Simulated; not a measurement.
**ScI3 (model cell, started as ReO3 type): following an unstable mode**

Wanted: the energy along a soft mode of ScI3 (model cell, started as ReO3 type) and the structure at the end.

Main program and level: unnamed code; DFT PBEsol, scalar-relativistic, plane waves, PAW.

Most raw output is cut from this account.

The structure was built from a prototype and need not be the compound's stable phase.

## (1) The structure

The structure is cubic, space group Pm-3m (No. 221). Conventional cell: a = 5.676 Å, b = 5.676 Å, c = 5.676 Å, α = 90.00°, β = 90.00°, γ = 90.00°. Nearest to Sc lie 6 I at 2.84 Å. Nearest to I lie 2 Sc at 2.84 Å. Farther neighbours and most contacts between anions are not listed.

## (2) The dispersion

The cell comes from relaxations at this level that are not shown. Stability and thermal properties need the whole zone. Linear response on a 2×2×2 q mesh gives force constants as far as a supercell of that size would, and the tensors from the zone-centre run are typed in so that the long-range dipole term is interpolated apart.

File input.yaml:

```yaml
crystal:
  lattice:
    - [5.6762507146, 0.0, 0.0]
    - [0.0, 5.6762507146, 0.0]
    - [0.0, 0.0, 5.6762507146]
  atoms:
    - { symbol: Sc, position: [0.0, 0.0, 0.0] }
    - { symbol: I, position: [0.5, 0.0, 0.0] }
    - { symbol: I, position: [0.0, 0.5, 0.0] }
    - { symbol: I, position: [0.0, 0.0, 0.5] }
kpoints:
  mp_grid: { grid: [6, 6, 6] }
hamiltonian:
  xc: pbesol
scf:
  occupations: { method: fixed }
output:
  eigenvalues: true
phonons:
  method: dfpt
  qmesh: [2, 2, 2]
  temperatures: { t_max: 1000, t_step: 50 }
  qpath:
    path:
      - [[0.0, 0.0, 0.0], [0.0, 0.5, 0.0], [0.5, 0.5, 0.0], [0.0, 0.0, 0.0], [0.5, 0.5, 0.5], [0.0, 0.5, 0.0]]
      - [[0.5, 0.5, 0.5], [0.5, 0.5, 0.0]]
    npoints: 10
  non_analytic_term:
    high_frequency_dielectric_tensor: [[6.0054, 0.0, 0.0], [0.0, 6.0054, 0.0], [0.0, 0.0, 6.0054]]
    born_effective_charges:
      - { species: Sc, tensor: [[5.7424, 0.0, 0.0], [0.0, 5.7424, 0.0], [0.0, 0.0, 5.7424]] }
      - { species: I, tensor: [[-4.7165, 0.0, 0.0], [0.0, -0.5129, 0.0], [0.0, 0.0, -0.5129]] }
      - { species: I, tensor: [[-0.5129, 0.0, 0.0], [0.0, -4.7165, 0.0], [0.0, 0.0, -0.5129]] }
      - { species: I, tensor: [[-0.5129, 0.0, 0.0], [0.0, -0.5129, 0.0], [0.0, 0.0, -4.7165]] }
    source: "zone-centre run at this cell"
```

Run with:

```sh
$ dft run input.yaml --threads 4 --pin off --max-ram 7168MiB --backend cpu --events-out ev --progress --plain --runs-dir out
```

Wall time 93 s (4 threads of Intel Xeon 6975P-C (Granite Rapids), shared host); peak memory 1.5 GiB; 5.9 min of CPU time.

Numbers from this step:

```
gap on the k-mesh                                       : 1.092 eV
volume per atom                                         : 45.72 Å³
sum-rule residual before enforcement                    : 9.74e-5 eV/Å²
lowest frequency on the path                            : -29.69 cm⁻¹
point group                                             : m-3m
highest frequency on the path or at a solved wavevector : 238.8 cm⁻¹
highest optical mode at the zone centre (no LO-TO term) : 138.3 cm⁻¹
lowest optical zone-centre mode                         : 31.49 cm⁻¹
lowest mode on the q mesh (acoustic modes at Γ apart)   : -29.69 cm⁻¹
```

Frequencies (cm⁻¹) solved at each irreducible wavevector; negative means imaginary. Frequencies by wavevector, by row:

```tsv
q in reciprocal lattice units	star	mode 1	mode 2	mode 3	mode 4	mode 10	mode 11	mode 12
0 0 0	1	0	0	0	31.5	138.3	138.3	138.3
0 0 -0.5	3	23.3	23.3	34.3	41.3	138.7	141.3	208
0 -0.5 -0.5	3	-29.7	38.7	38.7	41.2	150.5	214.3	214.3
-0.5 -0.5 -0.5	1	-29.7	-29.7	-29.7	61.8	222	222	222
```

Interpolated from a 2×2×2 q mesh, with the LO-TO term (at Γ the limit along the path; where Γ stands inside the path, tables give the limit on arrival). Phonon branches along the path, in cm⁻¹:

```tsv
point	branch 1	branch 2	branch 3	branch 4	branch 9	branch 10	branch 11	branch 12
Γ	0	0	0	32	67	138	138	239
halfway	19	19	33	35	101	138	138	227
X	23	23	34	41	139	139	141	208
halfway	-12	33	33	39	130	139	184	209
M	-30	39	39	41	139	150	214	214
halfway	11	29	32	36	108	139	154	221
Γ	0	0	0	32	67	138	138	239
halfway	11	11	13	50	115	161	161	218
R	-30	-30	-30	62	159	222	222	222
halfway	-14	-8	12	50	131	169	195	213
X	23	23	34	41	139	139	141	208
jump to R	-30	-30	-30	62	159	222	222	222
halfway	-30	-11	-11	56	145	185	218	218
M	-30	39	39	41	139	150	214	214
```

Symmetry leaves 4 wavevectors to solve. The lowest mode among them, the acoustic zeros apart, lies at q = (0, -0.5, -0.5) and is imaginary, 29.7i cm⁻¹, so the energy falls along it.

## (3) The mode frozen in, largest atomic shift 0 Å

The mode followed lies at q = (-0.5, -0.5, -0.5) with frequency 29.7i cm⁻¹ and is 3-fold degenerate, the softest among the wavevectors solved. At small amplitude the distorted cell has space group no. 74 by a symmetry search on the positions. The undistorted cell that holds it gives the zero of energy on the same k mesh.

System of this step: ScI3 (model cell, started as ReO3 type). It takes space group Pm-3m (No. 221, cubic). The conventional cell has a = 5.676 Å, b = 5.676 Å, c = 5.676 Å, α = 90.00°, β = 90.00°, γ = 90.00°. Sc has 6 I at 2.84 Å nearest. Nearest to I lie 2 Sc at 2.84 Å. Farther neighbours and most contacts between anions are not listed.

File input.yaml:

```yaml
crystal:
  lattice:
    - [5.6762507146, 5.6762507146, 0.0]
    - [5.6762507146, 0.0, 5.6762507146]
    - [5.6762507146, 0.0, -5.6762507146]
  atoms:
    - { symbol: Sc, position: [0.0, 0.5, 0.5] }
    - { symbol: Sc, position: [0.0, 0.0, 0.0] }
    - { symbol: I, position: [0.0, 0.25, 0.25] }
    - { symbol: I, position: [0.0, 0.75, 0.75] }
    - { symbol: I, position: [0.5, 0.25, 0.25] }
    - { symbol: I, position: [0.5, 0.75, 0.75] }
    - { symbol: I, position: [0.0, 0.25, 0.75] }
    - { symbol: I, position: [0.0, 0.75, 0.25] }
kpoints:
  mp_grid: { grid: [6, 6, 6] }
hamiltonian:
  xc: pbesol
scf:
  occupations: { method: gaussian, width: 0.02 }
output:
  forces: true
  stress: true
  eigenvalues: true
```

It took 2.8 s on 4 threads; peak memory 1.1 GiB; 10 s of CPU time.

Numbers from this step:

```
pressure                         : 5.55e-4 GPa
gap on the k-mesh                : 1.093 eV
energy from the undistorted cell : 0 meV/atom
```

At this level the gap is 1.09 eV on the k-mesh of the self-consistent run, which can miss the band edges.

## (4) The mode frozen in, largest atomic shift 0.6 Å

The atoms are moved along the unstable eigenvector, the largest shift by 0.6 Å, with the cell fixed.

input.yaml, the sections that differ from step 3:

```yaml
crystal:
  lattice:
    - [5.6762507146, 5.6762507146, 0.0]
    - [5.6762507146, 0.0, 5.6762507146]
    - [5.6762507146, 0.0, -5.6762507146]
  atoms:
    - { symbol: Sc, position: [0.0, 0.5, 0.5] }
    - { symbol: Sc, position: [0.0, 0.0, 0.0] }
    - { symbol: I, position: [0.0, 0.2126281422, 0.2873718578] }
    - { symbol: I, position: [0.0, 0.7873718578, 0.7126281422] }
    - { symbol: I, position: [0.5, 0.2126281422, 0.2873718578] }
    - { symbol: I, position: [0.5, 0.7873718578, 0.7126281422] }
    - { symbol: I, position: [-0.0747437155, 0.3247437155, 0.8247437155] }
    - { symbol: I, position: [0.0747437155, 0.6752562845, 0.1752562845] }
# kpoints, hamiltonian, scf, output: as in step 3
```

The job ended after 8.2 s (4 threads; peak memory 1.5 GiB; 32 s of CPU time).

This step gave:

```
pressure                         : -1.131 GPa
gap on the k-mesh                : 1.188 eV
energy from the undistorted cell : -24.55 meV/atom
```

The energy, extrapolated to zero smearing, is -24.55 meV/atom against the undistorted cell.

The run ends at a pressure of -1.13 GPa, with forces up to 0.085 eV/Å.

## (5) Energy along the mode, all amplitudes (two of the runs are shown above)

An imaginary frequency means negative curvature, so the energy should fall and then rise again as anharmonic terms take over.

This step gave:

| Property | Result |
| --- | --- |
| depth at the lowest point sampled | 24.55 meV/atom |
| largest atomic shift at that point | 0.6 Å |

The energy from the parent by largest atomic shift:

```tsv
largest atomic shift (Å)	energy from the parent (meV/atom)
0.000	0
0.040	-0.164
0.080	-0.652
0.140	-1.97
0.220	-4.72
0.320	-9.43
0.450	-16.7
0.600	-24.6
```

Displacement at unit largest shift by atom:

```tsv
atom	x (Å)	y (Å)	z (Å)	size
Sc1	0.000	0.000	0.000	0.000
Sc2	0.000	0.000	0.000	0.000
I3	0.000	0.000	-0.707	0.707
I4	0.000	0.000	0.707	0.707
I5	0.000	0.000	-0.707	0.707
I6	0.000	0.000	0.707	0.707
I7	0.707	-0.707	0.000	1.000
I8	-0.707	0.707	0.000	1.000
```

The lowest of the steps tried is the last one, at 0.6 Å, 24.6 meV/atom below the parent; the bottom of the well need not coincide with a step.

## (6) Relaxing from the distorted cell

Starting from the lowest point found, all atoms and the cell are let go, so that strain and other modes of the same symmetry can join in.

input.yaml: that of step 4 with these lines changed.

```diff
@@ -19,3 +19,3 @@
 scf:
-  occupations: { method: gaussian, width: 0.02 }
+  occupations: { method: fixed }
 output:
@@ -24 +24,10 @@
   eigenvalues: true
+  write_density: true
+  write_potential: true
+  elf: true
+  volumetric_format: npy
+relax:
+  adjacent_minimum: "off"
+  f_tol: 0.002
+  max_steps: 120
+  cell: { stress_tol: 0.03 }
```

The job ended after 98 s (4 threads; peak memory 1.6 GiB).

Step by step:

```tsv
step	energy less that of the first step (eV)	largest force component (eV/Å)	pressure (GPa)	volume (Å³)
1	0.0000	0.0848	-1.13	365.78
2	-0.2165	0.1302	-0.24	342.58
3	-0.3598	0.0849	-0.37	331.86
4	-0.4163	0.2085	-0.15	315.63
5	-0.3862	0.1964	0.09	310.77
6	-0.4475	0.0165	-0.05	315.03
7	-0.4485	0.0021	0.00	313.87
8	-0.4485	0.0003	0.00	313.79
9*	-0.4436	0.0003	-0.01	313.79
```

Relaxation steps marked * repeat the geometry before them on a plane-wave basis chosen anew for their cell, so energy and pressure can jump there. Relaxation step 5 was tried and not accepted.

The run keeps the 8 symmetry operations that it works with, so distortions that break them were not tested.

```tsv
conventional cell, symmetrised	before	after	change
a (Å)	8.027	7.989	-0.5 %
b (Å)	11.353	10.639	-6.3 %
c (Å)	8.027	7.384	-8.0 %
volume (Å³/atom)	45.72	39.22	-14.2 %
```

The atoms that moved most (Å, as changes of fractional coordinates times the final cell):

```tsv
atom	dx	dy	dz	length
I7	0.395	-0.395	0.000	0.559
I8	-0.395	0.395	0.000	0.559
I3	0.000	0.000	-0.399	0.399
I5	0.000	0.000	-0.399	0.399
I4	0.000	0.000	0.399	0.399
I6	0.000	0.000	0.399	0.399
```

Numbers from this step:

| Item | Value |
| --- | --- |
| pressure | -0.006884 GPa |
| gap on the k-mesh | 1.320 eV |
| volume per atom | 39.22 Å³ |

Electrostatic potential energy in the bc plane of the conventional cell at fractional x = 0.000, with atoms of Sc and I within 0.2 Å of it. With pseudopotentials it is smooth inside the atoms' cores, unlike the true potential.

Ten even steps from '_' (-35 eV) to '@' (11 eV), each cell a mean:
```
____==##%%##++====**%%%%**..______==##%%@@@@%%%%@@@@%%**..__
..--**%%##++++##**==**%%##++::..--**%%@@@@@@@@@@@@@@%%##==::
**##%%%%##==%%@@@@++++%%%%##****##%%%%@@@@@@@@@@@@@@@@%%##**
%%%%%%%%##==##@@@@++++%%@@%%%%%%%%@@@@@@@@@@@@@@@@@@@@@@%%%%
@@@@@@@@%%++==++++==##@@@@@@@@@@@@@@@@@@@@@@@@@@@@@@@@@@@@@@
@@@@@@@@@@%%**++**##%%@@@@@@@@@@@@@@@@@@@@@@@@@@@@@@@@@@@@@@
@@@@@@@@@@@@@@%%@@@@@@@@@@@@@@@@@@@@@@@@@@@@@@@@@@@@@@@@@@@@
@@@@@@@@@@@@@@@@@@@@@@@@@@@@@@@@@@@@@@@@@@@@@@@@@@@@@@@@@@@@
@@@@@@@@@@@@@@@@@@@@@@@@@@@@@@@@@@@@@@@@@@@@@@@@@@@@@@@@@@@@
@@@@@@@@@@@@@@@@@@@@@@@@@@@@@@@@@@@@@@@@@@@@@@@@@@@@@@@@@@@@
@@@@@@@@@@@@@@@@@@@@@@@@@@@@@@@@@@@@@@@@@@@@@@@@@@@@@@@@@@@@
@@@@@@@@@@@@@@@@@@@@@@@@@@@@@@@@@@@@@@@@@@@@@@@@@@@@@@@@@@@@
@@@@@@@@@@@@@@@@@@@@@@@@@@@@@@@@@@@@@@@@@@@@@@@@@@@@@@@@@@@@
@@@@@@@@@@@@@@@@@@@@@@@@@@@@@@@@@@@@@@@@@@%%##%%%%@@@@@@@@@@
@@@@@@@@@@@@@@@@@@@@@@@@@@@@@@@@@@@@@@%%##++====**%%@@@@@@@@
@@@@@@@@@@@@@@@@@@@@@@@@@@@@@@@@@@@@@@##++++%%##==**%%@@@@@@
##%%%%@@@@@@@@@@@@@@@@@@%%%%####%%%%%%##==%%@@@@++++%%%%%%##
==++##%%@@@@@@@@@@@@@@%%%%**====++##%%##==##@@%%++++%%%%**==
__..++##@@@@@@@@@@@@@@%%**--____..++##%%++==++++==##%%**--__
____--##%%%%%%##%%%%%%%%**..______--##%%%%**++**##%%%%**..__
```
Columns run along b (10.6 Å; values clipped at the 3rd and 97th percentile), rows up along c (7.4 Å), edges of the conventional cell, whose origin can differ from the input's. Atoms in or near the plane, at fractional coordinates: Sc at (0.50, 0.00), Sc at (0.00, 0.00), I at (0.75, 0.15), I at (0.25, 0.85).

ELF in the bc plane of the conventional cell at fractional x = 0.000, with atoms of Sc and I within 0.2 Å of it. It is the smooth field of the valence electrons, not physical close to the nuclei.

Ten even steps from '0' (0.00) to '9' (0.80), each cell a mean:
```
585379777895386585137888751276
862488544787247862012444310047
211687333588311210000000000002
001687433687300011100000001110
001588766787200111100000001111
000379989985100111100000000111
000148999962000000000000000000
000014787630000000000000000000
000001232100000000000000000000
000000000000000000000000000000
000000000000000000000010000000
000000000000000000002455310000
000000000000000000036899741000
011000000000010000268999973000
111100000000111001478888886200
111100000001111001587645787300
000100000000100001687433588300
530001122100024531587433687224
883024666531168884388756796268
276158888872385286269888884385
```
Columns run along b (10.6 Å), rows up along c (7.4 Å), edges of the conventional cell, whose origin can differ from the input's. Atoms in or near the plane, at fractional coordinates: Sc at (0.50, 0.00), Sc at (0.00, 0.00), I at (0.75, 0.15), I at (0.25, 0.85).

Valence density in the bc plane of the conventional cell at fractional x = 0.000, with atoms of Sc and I within 0.2 Å of it. It is the smooth field of the valence electrons, not physical close to the nuclei.

Ten steps, logarithmic in the rise over the least value, from '_' (0 e/Å³) to '@' (17 e/Å³), each cell a mean:
```
##**==::::----====--::..::++####**==..................::++##
**==::..::==**%%##++--::::--++**==::__________________..--++
::......--==%%@@@@**--::....::::....____________________..::
______..::==##@@@@**--::..__________________________________
______..::--++****==::..____________________________________
________..::------::..______________________________________
__________..........________________________________________
____________________________________________________________
____________________________________________________________
____________________________________________________________
____________________________________________________________
____________________________________________________________
____________________________________________....____________
________________________________________..::::::....________
______________________________________..::--====--::..______
____________________________________..::--**%%##++--..______
....______________________............::==%%@@@@**--::..__..
==--..__________________..::--==--....::==##@@%%**--::..::--
##++--..____........____..==**##**--::::--++****==--::::==**
%%##==......::::::::....::**##%%##==....::------::::..--**##
```
Columns run along b (10.6 Å), rows up along c (7.4 Å), edges of the conventional cell, whose origin can differ from the input's. Atoms in or near the plane, at fractional coordinates: Sc at (0.50, 0.00), Sc at (0.00, 0.00), I at (0.75, 0.15), I at (0.25, 0.85).

The distorted start has space group Imma; the relaxation ends in Imma.

## (7) The new phase in its own primitive cell

The relaxed structure is symmetrised, reduced to its primitive cell and relaxed tightly, as its phonons need.

File input.yaml:

```yaml
crystal:
  lattice:
    - [-3.9942684411, 5.3193025873, 3.6922057828]
    - [3.9942684411, -5.3193025873, 3.6922057828]
    - [3.9942684411, 5.3193025873, -3.6922057828]
  atoms:
    - { symbol: Sc, position: [0.5, 0.0, 0.5] }
    - { symbol: Sc, position: [0.0, 0.0, 0.0] }
    - { symbol: I, position: [0.3248632688, 0.0, 0.8248632688] }
    - { symbol: I, position: [0.6751367312, 0.0, 0.1751367312] }
    - { symbol: I, position: [0.3248632688, 0.5, 0.3248632688] }
    - { symbol: I, position: [0.6751367312, 0.5, 0.6751367312] }
    - { symbol: I, position: [0.9004312427, 0.1504312427, 0.75] }
    - { symbol: I, position: [0.0995687573, 0.8495687573, 0.25] }
kpoints:
  mp_grid: { grid: [6, 6, 6] }
hamiltonian:
  xc: pbesol
scf:
  occupations: { method: fixed }
output:
  forces: true
  stress: true
  eigenvalues: true
relax:
  adjacent_minimum: "off"
  f_tol: 0.001
  max_steps: 60
  cell: { stress_tol: 0.01 }
```

Wall time 25 s (4 threads); peak memory 1.4 GiB; 99 s of CPU time.

Little changed from the start: no atom moved by 0.005 Å and no cell edge by 0.1 %.

This step gave:

| Item | Value |
| --- | --- |
| pressure | 3.15e-4 GPa |
| volume per atom | 39.21 Å³ |
| direct gap on mesh | 1.336 eV |

The largest force component left is 0.47 meV/Å and the pressure is 0.000 GPa, within the tolerances set. The cell now holds 39.21 Å³/atom.

## (8) The phases reached

The phases reached along the modes that were followed are set side by side.

Energies are those of the first relaxation, on the mesh of the frozen mode; space group, volume and gap are those of the last relaxation. Phases, by row:

```tsv
mode frozen in	space group	energy from parent (meV/atom)	volume (Å³/atom)	gap on mesh (eV)	lowest zone-centre optical mode (cm⁻¹)	largest shift (Å)
parent	Pm-3m	0	45.72	1.092	–	–
q = (0, -0.5, -0.5), 30i cm⁻¹	P4/mbm	-47.42	42.15	1.179	30	0.831
q = (-0.5, -0.5, -0.5), 30i cm⁻¹	I4/mcm	-47.36	42.14	1.314	-25.5	0.831
q = (-0.5, -0.5, -0.5), 30i cm⁻¹	R-3c	-125.6	35.37	1.46	–	1.159
q = (-0.5, -0.5, -0.5), 30i cm⁻¹	Imma	-80	39.21	1.32	–	1.111
```

## (9) What came out

```yaml
unstable_mode_of_the_parent: q = (-0.5, -0.5, -0.5), 30i cm⁻¹
depth_at_the_lowest_point_sampled: 24.6 meV/atom
largest_atomic_shift_at_that_point: 0.6 Å
space_group_reached_within_0p01_a: Imma
energy_gained_over_the_parent_first_relaxation_on_the_mesh_of_the_frozen_mode: 80.0 meV/atom
volume_per_atom_phase_reached: 39.2 Å³
gap_on_the_k_mesh_phase_reached: 1.32 eV
```

**Reading.** Along this mode the structure falls into Imma, 80.0 meV/atom below the parent. At the parent's cell the well is 24.55 meV/atom deep on the steps tried, with its lowest point at a shift of 0.6 Å. That is the last step tried, so the steps alone don't bracket the bottom of the well. Relaxing atoms and cell changes the gain by +55.45 meV/atom against the lowest step (energies at zero smearing). Most of the total comes from this relaxation. The modes of the phase reached were not computed on this path. Of the 4 patterns followed to their end from this parent, this one ends 45.6 meV/atom above the lowest, R-3c. Each path keeps the symmetry of its pattern, so a lower phase may lie along a pattern not tried. Spin-orbit coupling is left out, which can matter for the heavy elements here. The starting cell was built on a prototype and not taken from a measurement, so the phase need not exist.

[Logs are printed without paths, hosts, clocks, repeated set-up lines and the standing remarks that a program may print on its own settings, such as how far it seeks lower states.]

[Hosts, paths, dates, database ids (printed as entryN), source tags and the programs' standing remarks are cut or masked in the printed files.]
